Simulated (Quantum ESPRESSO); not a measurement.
# GaP: band edges, effective masses and transport, part 6 of 7

Aim: where do the bands of GaP have their extrema, how heavy are electrons and holes, and what Seebeck coefficient follows?

Quantum ESPRESSO 7.5; DFT PBEsol, scalar-relativistic, plane waves, GBRV ultrasoft pseudopotentials.

So far. Step 4 (Ground state): At this level the gap is 1.49 eV on the k-mesh of the self-consistent run, which can miss the band edges. Step 6 (Bands along a path): The path shows an indirect gap of 1.45 eV (valence top at Γ, conduction bottom between Γ and X). The least direct gap is 1.83 eV. The relaxed cell has a = 5.430 Å (conventional setting).

## Step 9: Effective masses

Central differences along 13 directions give the curvature at each extremum. Two step lengths are used, which the caption names.

bands.in

```
&CONTROL
  verbosity = 'high'
  calculation = 'bands'
  prefix      = 'x'
  outdir      = './tmp'
  pseudo_dir  = './pseudo'
/
&SYSTEM
  nbnd = 20
  ibrav       = 0
  nat         = 2
  ntyp        = 2
  ecutwfc     = 45.0
  ecutrho     = 270.0
  occupations = 'fixed'
/
&ELECTRONS
  diago_full_acc = .true.
  diago_thr_init = 1.0d-9
  conv_thr         = 1.0d-12
  mixing_beta      = 0.7
  electron_maxstep = 100
/
ATOMIC_SPECIES
 Ga     69.7230  Ga.upf
 P      30.9738  P.upf
CELL_PARAMETERS angstrom
     0.000000000    2.714873255    2.714873255
     2.714873255    0.000000000    2.714873255
     2.714873255    2.714873255    0.000000000
ATOMIC_POSITIONS crystal
 Ga     0.000000000   0.000000000   0.000000000
 P      0.250000000   0.250000000   0.250000000
K_POINTS crystal
 212
   0.000000000  0.429787773  0.429787773 1
   0.000000000  0.447071193  0.447071193 1
   0.017283420  0.429787773  0.447071193 1
   0.017283420  0.447071193  0.429787773 1
   0.012221223  0.442008996  0.454230220 1
  -0.012221223  0.442008996  0.429787773 1
   0.012221223  0.454230220  0.442008996 1
  -0.012221223  0.429787773  0.442008996 1
      [... 204 more points cut here ...]
```

On the command line:

```console
OMP_NUM_THREADS=1 mpirun -n 4 pw.x -nk 4 -in bands.in > bands.out
```

Output:

```text
[banner, memory and clock lines left out]
Program PWSCF v.7.5

     Atomic positions and unit cell read from directory:
     ./tmp/x.save/

     Message from routine setup:
     using ibrav=0 with symmetry is DISCOURAGED, use correct ibrav instead

     G-vector sticks info

     bravais-lattice index     =            0
     lattice parameter (alat)  =       7.2554  a.u.
     unit-cell volume          =     270.0693 (a.u.)^3
     number of atoms/cell      =            2
     number of atomic types    =            2
     number of electrons       =        24.00
     number of Kohn-Sham states=           20
     kinetic-energy cutoff     =      45.0000  Ry
     charge density cutoff     =     270.0000  Ry
     Exchange-correlation= SLA  PW   PSX  PSC
                           (   1   4  10   8   0   0   0)

     celldm(1)=   7.255434  celldm(2)=   0.000000  celldm(3)=   0.000000
     celldm(4)=   0.000000  celldm(5)=   0.000000  celldm(6)=   0.000000

     crystal axes: (cart. coord. in units of alat)
               a(1) = (   0.000000   0.707107   0.707107 )
               a(2) = (   0.707107   0.000000   0.707107 )
               a(3) = (   0.707107   0.707107   0.000000 )

     reciprocal axes: (cart. coord. in units 2 pi/alat)
               b(1) = ( -0.707107  0.707107  0.707107 )
               b(2) = (  0.707107 -0.707107  0.707107 )
               b(3) = (  0.707107  0.707107 -0.707107 )

     PseudoPot. # 1 for Ga read from file:
     ./pseudo/Ga.upf
     Pseudo is Ultrasoft + core correction, Zval = 19.0
     Using radial grid of  871 points,  6 beta functions with:
                l(1) =   0
                l(2) =   0
                l(3) =   1
                l(4) =   1
                l(5) =   2
                l(6) =   2
     Q(r) pseudized with  8 coefficients,  rinner =    1.250   1.250   1.250
                                                       1.250   1.250

     PseudoPot. # 2 for P  read from file:
     ./pseudo/P.upf
     Pseudo is Ultrasoft + core correction, Zval =  5.0
     Using radial grid of  903 points,  6 beta functions with:
                l(1) =   0
                l(2) =   0
                l(3) =   1
                l(4) =   1
                l(5) =   2
                l(6) =   2
     Q(r) pseudized with  8 coefficients,  rinner =    1.300   1.300   1.300
                                                       1.300   1.300

     atomic species   valence    mass     pseudopotential
     Ga               19.00    69.72300     Ga( 1.00)
     P                 5.00    30.97380     P ( 1.00)

     24 Sym. Ops. (no inversion) found

   Cartesian axes

     site n.     atom                  positions (alat units)
         1        Ga     tau(   1) = (   0.0000000   0.0000000   0.0000000  )
         2        P      tau(   2) = (   0.3535534   0.3535534   0.3535534  )

   Crystallographic axes

     site n.     atom                  positions (cryst. coord.)
         1        Ga     tau(   1) = (  0.0000000  0.0000000  0.0000000  )
         2        P      tau(   2) = (  0.2500000  0.2500000  0.2500000  )

     number of k points=   212
                       cart. coord. in units 2pi/alat
        k(    1) = (   0.6078117   0.0000000  -0.0000000), wk =   0.0094340
        k(    2) = (   0.6322541   0.0000000  -0.0000000), wk =   0.0094340
        k(    3) = (   0.6078117   0.0244424  -0.0000000), wk =   0.0094340
        k(    4) = (   0.6078117   0.0000000   0.0244424), wk =   0.0094340
        k(    5) = (   0.6250951   0.0172834  -0.0000000), wk =   0.0094340
        k(    6) = (   0.6250951  -0.0172834  -0.0000000), wk =   0.0094340
        [...]

                       cryst. coord.
        k(    1) = (  -0.0000000   0.4297878   0.4297878), wk =   0.0094340
        k(    2) = (   0.0000000   0.4470712   0.4470712), wk =   0.0094340
        k(    3) = (   0.0172834   0.4297878   0.4470712), wk =   0.0094340
        k(    4) = (   0.0172834   0.4470712   0.4297878), wk =   0.0094340
        k(    5) = (   0.0122212   0.4420090   0.4542302), wk =   0.0094340
        k(    6) = (  -0.0122212   0.4420090   0.4297878), wk =   0.0094340
        [...]

     Dense  grid:    20179 G-vectors     FFT dimensions: (  40,  40,  40)

     Smooth grid:    11017 G-vectors     FFT dimensions: (  32,  32,  32)

     Dynamical RAM for                 wfc:       0.42 MB

     Dynamical RAM for     wfc (w. buffer):       0.42 MB

     Dynamical RAM for           str. fact:       0.62 MB

     Dynamical RAM for           local pot:       0.00 MB

     Dynamical RAM for          nlocal pot:       0.76 MB

     Dynamical RAM for                qrad:       2.64 MB

     Dynamical RAM for          rho,v,vnew:       2.39 MB

     Dynamical RAM for           G-vectors:       1.24 MB

     Dynamical RAM for          h,s,v(r/c):       0.07 MB

     Dynamical RAM for          <psi|beta>:       0.01 MB

     Dynamical RAM for                 psi:       0.84 MB

     Dynamical RAM for                hpsi:       0.84 MB

     Dynamical RAM for                spsi:       0.84 MB

     Dynamical RAM for      wfcinit/wfcrot:       0.85 MB

     Dynamical RAM for           addusdens:      14.62 MB

     The potential is recalculated from file :
     ./tmp/x.save/charge-density

     Starting wfcs are   16 randomized atomic wfcs +    4 random wfcs

     Band Structure Calculation
     Davidson diagonalization with overlap

     Computing kpt #:     1  of    53 on this pool

     Computing kpt #:     2  of    53 on this pool

     Computing kpt #:     3  of    53 on this pool

     Computing kpt #:     4  of    53 on this pool

     Computing kpt #:     5  of    53 on this pool

     Computing kpt #:     6  of    53 on this pool

     Computing kpt #:     7  of    53 on this pool

     Computing kpt #:     8  of    53 on this pool

     Computing kpt #:     9  of    53 on this pool

     Computing kpt #:    10  of    53 on this pool

     Computing kpt #:    11  of    53 on this pool

     Computing kpt #:    12  of    53 on this pool

     Computing kpt #:    13  of    53 on this pool

     Computing kpt #:    14  of    53 on this pool

     Computing kpt #:    15  of    53 on this pool

     Computing kpt #:    16  of    53 on this pool

[...]
Computing kpt #:    46  of    53 on this pool

     Computing kpt #:    47  of    53 on this pool

     Computing kpt #:    48  of    53 on this pool

     Computing kpt #:    49  of    53 on this pool

     Computing kpt #:    50  of    53 on this pool

     Computing kpt #:    51  of    53 on this pool

     Computing kpt #:    52  of    53 on this pool

     Computing kpt #:    53  of    53 on this pool

     ethr =  1.00E-09,  avg # of iterations = 48.7

     End of band structure calculation

          k = 0.6078 0.0000-0.0000 (  1379 PWs)   bands (ev):

   -86.0829 -86.0827 -86.0827  -6.8506  -6.6646  -6.6646  -6.6619  -6.6032
    -2.0969   1.3569   5.1232   5.1232   9.2356   9.7650  17.6763  17.6763
    18.4444  19.8630  21.4766  21.4766

          k = 0.6323 0.0000-0.0000 (  1371 PWs)   bands (ev):

   -86.0827 -86.0827 -86.0827  -6.8526  -6.6631  -6.6631  -6.6628  -6.6027
    -1.9650   1.1841   5.0868   5.0868   9.2409   9.6629  17.9447  17.9447
    18.6520  19.9603  21.1729  21.1729

          k = 0.6078 0.0244-0.0000 (  1375 PWs)   bands (ev):

   -86.0828 -86.0827 -86.0826  -6.8504  -6.6650  -6.6648  -6.6614  -6.6033
    -2.0948   1.3570   5.1075   5.1154   9.2627   9.7882  17.5418  17.6733
    18.5215  19.8787  21.4080  21.4841

          k = 0.6078 0.0000 0.0244 (  1375 PWs)   bands (ev):

   -86.0828 -86.0827 -86.0826  -6.8504  -6.6650  -6.6648  -6.6614  -6.6033
    -2.0948   1.3570   5.1075   5.1154   9.2627   9.7882  17.5418  17.6733
    18.5215  19.8787  21.4080  21.4841

     [... levels at further points cut ...]
          k = 0.0106-0.0106-0.0106 (  1387 PWs)   bands (ev):

   -86.0830 -86.0830 -86.0830  -6.7306  -6.7302  -6.7302  -6.6251  -6.6251
    -4.8195   7.7474   7.7849   7.7849   9.6529  11.6124  11.6146  11.6146
    16.4286  17.4822  17.4822  20.0910

     XML data file, pseudopotentials, collected wavefunctions
```

Run time: 18 s. Hardware: 4 MPI ranks of Arm Neoverse V1, shared host; peak memory 0.09 GiB.

Numbers from this step:

```yaml
gap: 1.447 eV
least_direct_gap_at_the_extrema: 1.835 eV
```

Principal masses from central differences at 0.008 and 0.03 1/Å; none where several bands meet, where no mass tensor could be fitted or where the gap at the point is too small for a parabola; 0.04 and 0.08 1/Å away from Γ, extrapolated to zero step, since the plane-wave count jumps with k. Band extrema:

```
      band     point  k1      k2      k3  valleys in the zone  degeneracy  E - E_VBM (eV)  direct gap there (eV)  m1 (m_e)  m2 (m_e)  m3 (m_e)  DOS mass of one valley (m_e)  conductivity mass (m_e)  non-parabolicity (1/eV)
conduction  Γ-X 0.86   0  0.4298  0.4298                    6           1           1.447                  4.112     0.224     0.224      1.11                         0.382                    0.305                        -
conduction         L   0       0    -0.5                    4           1           1.617                  2.761     0.132     0.132       1.8                         0.316                    0.192                        -
conduction         Γ   0       0       0                    1           1           1.835                  1.835     0.113     0.113     0.113                         0.113                    0.113                      0.8
   valence         Γ   0       0       0                    1           3               0                  1.835         -         -         -                             -                        -                        -
```

Cartesian directions of the cell. Directional masses, by row:

```
      band     point  branch from the edge  offset from the edge (eV)  m along 100 (m_e)  m along 010 (m_e)  m along 001 (m_e)  m along 110 (m_e)  m along 101 (m_e)  m along 011 (m_e)  m along 111 (m_e)
conduction  Γ-X 0.86                     1                          0               1.11              0.224              0.224              0.373              0.373              0.225              0.305
conduction         L                     1                          0              0.191              0.191              0.191              0.346              0.132              0.132              0.148
conduction         Γ                     1                          0              0.112              0.112              0.112              0.113              0.113              0.113              0.113
   valence         Γ                     1                          0              0.368              0.368              0.368               2.72               2.72               2.72               0.87
   valence         Γ                     2                          0              0.368              0.368              0.368              0.368              0.368              0.368               0.87
   valence         Γ                     3                          0              0.109              0.109              0.109             0.0869             0.0869             0.0869             0.0814
```

Band alignment, in eV, zero at the valence-band maximum:

```
                     energy (eV)
conduction Γ-X 0.86         1.45
       conduction L         1.62
       conduction Γ         1.83
          valence Γ         0.00
          valence Γ         0.00
          valence Γ         0.00
```

The refined gap is 1.447 eV, 47 meV under the value on the ground-state mesh, which misses an extremum. The valence top is threefold here, which spin–orbit coupling would split.

(Part 6 of 7 ends here.)

[Launcher and loader lines and one remark on files are left out of these logs.]

[Logs are printed without paths, hosts, clocks, repeated set-up lines and the standing remarks that a program may print on its own settings, such as how far it seeks lower states.]

[Hosts, paths, dates, database ids (printed as entryN), source tags and the programs' standing remarks are cut or masked in the printed files.]
